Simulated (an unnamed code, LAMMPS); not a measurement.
# Molecular dynamics of a frame of liquid 54SiO2-46MgO (mol %) from 1800 K, run at 900 K (61 atoms), part 2 of 3

Aim: follow a frame of liquid 54SiO2-46MgO (mol %) from 1800 K, run at 900 K (61 atoms) for a short time with forces from DFT, then look at structure and electrons in the last frame.

unnamed code; Kohn-Sham DFT, revPBE, PAW (set soft_2), plane waves.

The cell: 13 Si, 11 Mg and 37 O. The network of bonds at the start is that of the classical potential that made the cell. The cell was made at 1800 K but the dynamics is set to 900 K: the trajectory isn't one at 1800 K. Sampling is at Γ alone, for a cell whose shortest periodic width is 10 Å.

So far. Step 3 (Single point at the start): Neighbours are counted within 2.16 Å (O-Si), 2.68 Å (O-Mg).

### 4. Dynamics at 900 K

A Langevin thermostat couples each atom to a heat bath, at the price of damped dynamics. The time step is 1.0 fs.

input.yaml

```yaml
crystal:
  lattice:
    - [9.54549, 0.0, 0.0]
    - [0.0, 9.54549, 0.0]
    - [0.0, 0.0, 9.54549]
  atoms:
    [... the 61 atom lines of step 3 ...]
kpoints:
  mp_grid: { grid: [1, 1, 1] }
hamiltonian:
  xc: revpbe
scf:
  occupations: { method: fermi_dirac, width: 0.078 }
output:
  forces: true
md:
  timestep: 1.0
  n_steps: 696
  ensemble: nvt_langevin
  temperature: 900
  initial_velocities: maxwell_boltzmann
  seed: 1667
```

Started as:

```bash
$ dft run input.yaml --threads 4 --pin off --max-ram 8192MiB --backend cpu --events-out ev --progress --plain --runs-dir out
```

Numbers of over 12 decimals in the logs are rounded to 6 here.

What it wrote:

```text
Warning: md: disabling space-group detection — thermal motion breaks the input geometry's symmetry, so no spatial operation reduces the k-mesh or symmetrises the density; time reversal is kept, so that k and −k are solved as one point where they differ and the mesh holds both, and exact exchange and, on two spinor components, a DFT+U term hold to it where the run has them: [...]
[...]
Crystal: 61 atoms, lattice volume = 869.750 Å³
Basis set: ecut = 420 eV, 17071 PW (Γ), exchange–correlation on 128×128×128 points (8 copies of the dense FFT grid, shifted against one another)
Bands: 253, of which v1, the nominal top of the filled ones, is band 192 counted from 1 (191 counted from 0)
Symmetry: 1 space group operations
k-points: 1
[...]
SCF iter   1: F=—  HF=-50571.457809 eV  |F-HF|=—  |Δ(HF+E_count)|=         —  Δρ=4.37e-3  dr2=1.96e-1  ethr=1.77e-3  ⟨swp⟩=5.0  Hψ=1052  notcnv=0  defer=52
[...]
SCF iter  11: F=-50571.445557 eV  HF=-50571.445557 eV  |F-HF|=1.14e-8  |Δ(HF+E_count)|=   1.66e-7  Δρ=1.74e-6  dr2=2.70e-8  ethr=1.59e-11  ⟨swp⟩=4.0  Hψ=789  notcnv=0
SCF 1 converged in 11 iterations: F = -50571.445557 eV  dr2 = 2.70e-8
[...]
md step     0: t =     0.00 fs  T =   885.2 K  F+E_penalty+E_count = -50571.44555716 eV  E_kin = 6.980040 eV  (11 SCF iters)
[... from here on, the SCF cycles and remarks between the steps are left out ...]
md step     1: t =     1.00 fs  T =   895.7 K  F+E_penalty+E_count = -50571.55161185 eV  E_kin = 7.062413 eV  (9 SCF iters)
md step     2: t =     2.00 fs  T =   937.0 K  F+E_penalty+E_count = -50572.05791903 eV  E_kin = 7.388413 eV  (9 SCF iters)
md step     3: t =     3.00 fs  T =  1026.1 K  F+E_penalty+E_count = -50572.89703248 eV  E_kin = 8.090456 eV  (9 SCF iters)
md step     4: t =     4.00 fs  T =  1155.8 K  F+E_penalty+E_count = -50573.93815388 eV  E_kin = 9.113366 eV  (9 SCF iters)
md step     5: t =     5.00 fs  T =  1243.4 K  F+E_penalty+E_count = -50575.00309749 eV  E_kin = 9.804133 eV  (6 SCF iters)
md step     6: t =     6.00 fs  T =  1334.4 K  F+E_penalty+E_count = -50575.95139104 eV  E_kin = 10.521522 eV  (6 SCF iters)
md step     7: t =     7.00 fs  T =  1437.5 K  F+E_penalty+E_count = -50576.70810900 eV  E_kin = 11.334555 eV  (7 SCF iters)
md step     8: t =     8.00 fs  T =  1506.2 K  F+E_penalty+E_count = -50577.20615758 eV  E_kin = 11.876185 eV  (7 SCF iters)
md step     9: t =     9.00 fs  T =  1546.6 K  F+E_penalty+E_count = -50577.43035557 eV  E_kin = 12.195000 eV  (7 SCF iters)
md step    10: t =    10.00 fs  T =  1534.5 K  F+E_penalty+E_count = -50577.40111561 eV  E_kin = 12.099386 eV  (10 SCF iters)
md step    11: t =    11.00 fs  T =  1489.1 K  F+E_penalty+E_count = -50577.18032069 eV  E_kin = 11.741292 eV  (7 SCF iters)
md step    12: t =    12.00 fs  T =  1434.2 K  F+E_penalty+E_count = -50576.84655323 eV  E_kin = 11.308366 eV  (7 SCF iters)
md step    13: t =    13.00 fs  T =  1439.9 K  F+E_penalty+E_count = -50576.44051453 eV  E_kin = 11.353356 eV  (6 SCF iters)
md step    14: t =    14.00 fs  T =  1380.1 K  F+E_penalty+E_count = -50576.01415779 eV  E_kin = 10.881601 eV  (7 SCF iters)
md step    15: t =    15.00 fs  T =  1330.4 K  F+E_penalty+E_count = -50575.64786652 eV  E_kin = 10.489725 eV  (6 SCF iters)
md step    16: t =    16.00 fs  T =  1283.6 K  F+E_penalty+E_count = -50575.40663110 eV  E_kin = 10.121366 eV  (7 SCF iters)
md step    17: t =    17.00 fs  T =  1286.1 K  F+E_penalty+E_count = -50575.32716605 eV  E_kin = 10.140543 eV  (7 SCF iters)
md step    18: t =    18.00 fs  T =  1289.4 K  F+E_penalty+E_count = -50575.37693558 eV  E_kin = 10.166449 eV  (7 SCF iters)
md step    19: t =    19.00 fs  T =  1318.5 K  F+E_penalty+E_count = -50575.52217372 eV  E_kin = 10.396048 eV  (6 SCF iters)
md step    20: t =    20.00 fs  T =  1341.3 K  F+E_penalty+E_count = -50575.75012371 eV  E_kin = 10.575656 eV  (10 SCF iters)
md step    21: t =    21.00 fs  T =  1367.0 K  F+E_penalty+E_count = -50576.01217201 eV  E_kin = 10.778761 eV  (7 SCF iters)
md step    22: t =    22.00 fs  T =  1416.9 K  F+E_penalty+E_count = -50576.24251508 eV  E_kin = 11.172443 eV  (6 SCF iters)
md step    23: t =    23.00 fs  T =  1428.0 K  F+E_penalty+E_count = -50576.38542412 eV  E_kin = 11.259406 eV  (7 SCF iters)
[...]
md step   689: t =   689.00 fs  T =  1071.3 K  F+E_penalty+E_count = -50581.17791395 eV  E_kin = 8.446967 eV  (7 SCF iters)
md step   690: t =   690.00 fs  T =  1104.0 K  F+E_penalty+E_count = -50581.21612422 eV  E_kin = 8.705201 eV  (9 SCF iters)
md step   691: t =   691.00 fs  T =  1086.4 K  F+E_penalty+E_count = -50581.24649181 eV  E_kin = 8.566280 eV  (6 SCF iters)
md step   692: t =   692.00 fs  T =  1106.3 K  F+E_penalty+E_count = -50581.27207103 eV  E_kin = 8.723063 eV  (6 SCF iters)
md step   693: t =   693.00 fs  T =  1129.3 K  F+E_penalty+E_count = -50581.29765358 eV  E_kin = 8.904448 eV  (7 SCF iters)
md step   694: t =   694.00 fs  T =  1157.2 K  F+E_penalty+E_count = -50581.32168635 eV  E_kin = 9.124331 eV  (6 SCF iters)
md step   695: t =   695.00 fs  T =  1179.9 K  F+E_penalty+E_count = -50581.35006475 eV  E_kin = 9.303446 eV  (7 SCF iters)
md step   696: t =   696.00 fs  T =  1174.0 K  F+E_penalty+E_count = -50581.36903199 eV  E_kin = 9.256673 eV  (9 SCF iters)
SCF converged after 9 iterations
Free energy (F): -50581.369032 eV
[...]
Internal energy: -50581.369031 eV  (E = F + TS)
E sigma→0 (E₀):  -50581.369032 eV
Entropy (-TS):   -0.000001 eV (-0.000 meV/atom)
Fermi energy:    4.940591 eV
[...]
--- Forces (eV/Å), atoms counted from 1 ---
  atom   1  Si     1.82061455     1.26767861    -1.41095654
  atom   2  Si    -0.71730054     1.33550189    -4.80919027
  atom   3  Si    -0.53434184    -1.72030785    -1.35348641
  atom   4  Si     3.94984960    -4.64587823    -2.04844097
  atom   5  Si    -1.26226975    -0.84298982     0.82553997
  atom   6  Si    -0.82834710    -0.77437853    -0.91082158
  atom   7  Si     1.20393799     0.53068211    -2.70461638
  atom   8  Si     1.56730627     1.48979249     0.78329648
  atom   9  Si    -0.25915914    -1.06747866    -1.26804573
  atom  10  Si     0.68963771     1.19969701    -2.55333270
  atom  11  Si    -0.47454785     1.37688848     0.70861752
  atom  12  Si     0.26862728    -1.23638735    -3.04922196
  atom  13  Si     1.35378525     1.57586964     3.25399347
  atom  14  Mg     0.27927647    -0.34896175     2.02740073
[...]
atom  60  O     -0.45563858    -0.59969620     0.65350902
  atom  61  O     -0.47777385     4.01507574     0.34072228
  max |Σ_I F_I| component: 5.45e-5 eV/Å
--- MD trajectory: 696 steps, t = 0.0 → 696.0 fs ---
  final state: T = 1174.0 K   F+E_penalty+E_count = -50581.36903199 eV   E_kin = 9.256673 eV
```

Elapsed: 34 min, on 4 threads of Arm Neoverse V2, shared host; peak memory 0.98 GiB.

The program notes that it switched symmetry off.

The trajectory, sampled:

```tsv
time (fs)	T (K)	potential (meV/atom)
0.0	885	0.0
46.0	1150	-84.6
93.0	1306	-122.5
139.0	1309	-136.9
186.0	1013	-128.3
232.0	1123	-161.4
278.0	909	-126.5
325.0	854	-142.6
371.0	968	-151.1
418.0	889	-157.2
464.0	820	-162.7
510.0	926	-167.1
557.0	1025	-179.3
603.0	915	-159.2
650.0	1051	-170.4
696.0	1174	-162.7
```

Mean square displacement from the first frame to the last: Si 0.23 Å², Mg 1.1 Å², O 0.41 Å².

Mean square displacement against time lag:

```tsv
time lag (fs)	Mg (Å²)	O (Å²)	Si (Å²)
1	1.1e-4	1.5e-4	9.1e-5
15	0.0216	0.0265	0.0153
29	0.0656	0.0655	0.0320
44	0.115	0.102	0.0420
58	0.153	0.125	0.0507
73	0.187	0.140	0.0605
87	0.216	0.153	0.0684
102	0.246	0.165	0.0736
116	0.270	0.175	0.0788
131	0.291	0.182	0.0829
145	0.309	0.188	0.0837
160	0.326	0.192	0.0836
174	0.341	0.194	0.0837
188	0.354	0.193	0.0825
203	0.367	0.192	0.0810
217	0.382	0.191	0.0805
232	0.397	0.196	0.0808
246	0.412	0.203	0.0817
261	0.428	0.211	0.0827
275	0.441	0.219	0.0822
290	0.454	0.225	0.0818
304	0.461	0.230	0.0841
319	0.468	0.234	0.0866
333	0.479	0.238	0.0887
348	0.499	0.244	0.0919
```

Over the second half of 696 fs the temperature averages 899 K with swings of 82 K r.m.s. From first frame to last Mg has the largest mean square displacement, 1.1 Å² at the end; the farthest move is 1.77 Å. The count of bonds goes from 94 in the first frame to 99 in the last, by one set of cutoffs: 4 pairs passed out of them and 9 came within. The run spans 0.70 ps, too short for its means to be equilibrium values.

### 5. Local order late in the run

The g(r) is a mean over the second half; what follows it is taken at the last frame.

Bonds before and after, by the cutoffs listed below:

```tsv
pair	bonds before	bonds after	mean before (Å)	mean after (Å)	spread before (Å)	spread after (Å)
O-Si	52	52	1.658	1.657	0.120	0.071
O-Mg	42	47	2.148	2.150	0.249	0.223
```

Density 2.34 g/cm³, 14.26 Å³ an atom.

Mean of 14 frames. Pair distribution functions g(r), in bins of 0.2 Å:

```tsv
r (Å)	total	O-O	O-Si	O-Mg	Si-Si	Si-Mg	Mg-Mg
1.50	0.66	0.00	2.54	0.00	0.00	0.00	0.00
1.70	2.71	0.00	10.38	0.12	0.00	0.00	0.00
1.90	0.87	0.00	0.60	3.26	0.00	0.00	0.00
2.10	0.74	0.00	0.01	3.36	0.00	0.00	0.00
2.30	0.36	0.07	0.00	1.52	0.00	0.03	0.00
2.50	0.70	1.55	0.00	0.47	0.00	0.11	0.64
2.70	1.25	2.92	0.01	0.39	0.00	0.95	0.49
2.90	0.83	1.62	0.04	0.36	0.50	1.04	1.39
3.10	0.83	0.89	0.18	0.49	3.09	2.10	1.37
3.30	0.94	0.91	0.37	0.68	2.55	2.62	1.43
3.50	0.87	0.89	0.70	0.65	0.39	1.96	1.46
3.70	0.93	0.83	1.34	0.77	0.23	0.76	1.32
3.90	1.10	0.84	1.74	1.14	0.35	0.50	1.02
4.10	1.17	0.79	1.89	1.30	0.54	0.52	1.03
4.30	1.08	0.71	1.69	1.29	0.87	0.55	0.58
4.50	1.05	0.79	1.16	1.45	0.93	0.88	0.91
4.70	1.01	0.97	0.87	1.22	1.25	0.96	0.91
```

Bonds by pair of elements; cutoffs follow the first minimum of g(r), held within bounds set by covalent radii, and pairs that aren't listed don't count as bonded:

```tsv
pair A-B	cutoff (Å)	bonds	mean length (Å)	spread (Å)	shortest (Å)	B about A	A about B
O-Si	2.16	52	1.66	0.071	1.53	1.41	4
O-Mg	2.75	47	2.15	0.223	1.82	1.27	4.27
```

How many atoms have how many bonded neighbours:

```tsv
element	mean	2	3	4	5
Mg	4.27	0	0	8	3
O	2.68	15	20	1	1
Si	4	0	0	13	0
```

Bond angles (no mean is given where the spread exceeds 20°):

```tsv
angle	count	mean (°)	spread (°)
O-Mg-O	78	-	-
O-Si-O	78	109	9.2
Mg-O-Si	47	-	-
Mg-O-Mg	28	-	-
Si-O-Si	16	148	10.7
```

Oxygen atoms by the number of network formers (Si, P, Ge, B, Al, As, Ga) bound to them:

```tsv
network formers bound to O	O atoms	per cent
0	1	2.7
1	20	54.1
2	16	43.2
```

Network units: each former by its oxygen neighbours and how many of them bridge to another former:

```tsv
former	O neighbours	bridging O	atoms
Si	4	1	4
Si	4	2	1
Si	4	3	6
Si	4	4	2
```

Bond length by coordination (bonds to H left out):

```tsv
element	coordination	atoms	mean bond length (Å)
Mg	4	8	2.16
Mg	5	3	2.13
O	2	15	1.68
O	3	20	1.95
O	4	1	2.04
O	5	1	2.40
```

Rings of the network by King's shortest-path rule, up to 12 atoms, one path for each pair of neighbours; H, halogens, alkali and alkaline-earth atoms are left out, and the last column divides by all other atoms, bonded or not:

```tsv
ring size (atoms)	rings	per network atom
8	1	0.02
12	1	0.02
```

First main peaks of g(r), for some of the pairs, lie near 2.7 Å (O-O), 1.6 Å (O-Si), 2.0 Å (O-Mg), 3.2 Å (Si-Si) and 3.4 Å (Si-Mg). Counting bonds as in the table, 73 % of Mg atoms have 4, 54 % of O atoms have 3 and all Si atoms have 4 bonded neighbours. 43 % of the oxygens bridge two formers (Si) and 54 % are non-bridging; 3 % join none. The commonest Si unit has 4 oxygens, 3 of them shared with other formers (6 of 13 atoms). Rings of 8 and 12 atoms are the most common (50 % each of those counted); sizes run from 8 to 12, where the search stops.

(Part 2 of 3 ends here.)

[Logs are printed without paths, hosts, clocks, repeated set-up lines and the standing remarks that a program may print on its own settings, such as how far it seeks lower states.]

[Hosts, paths, dates, database ids (printed as entryN), source tags and the programs' standing remarks are cut or masked in the printed files.]
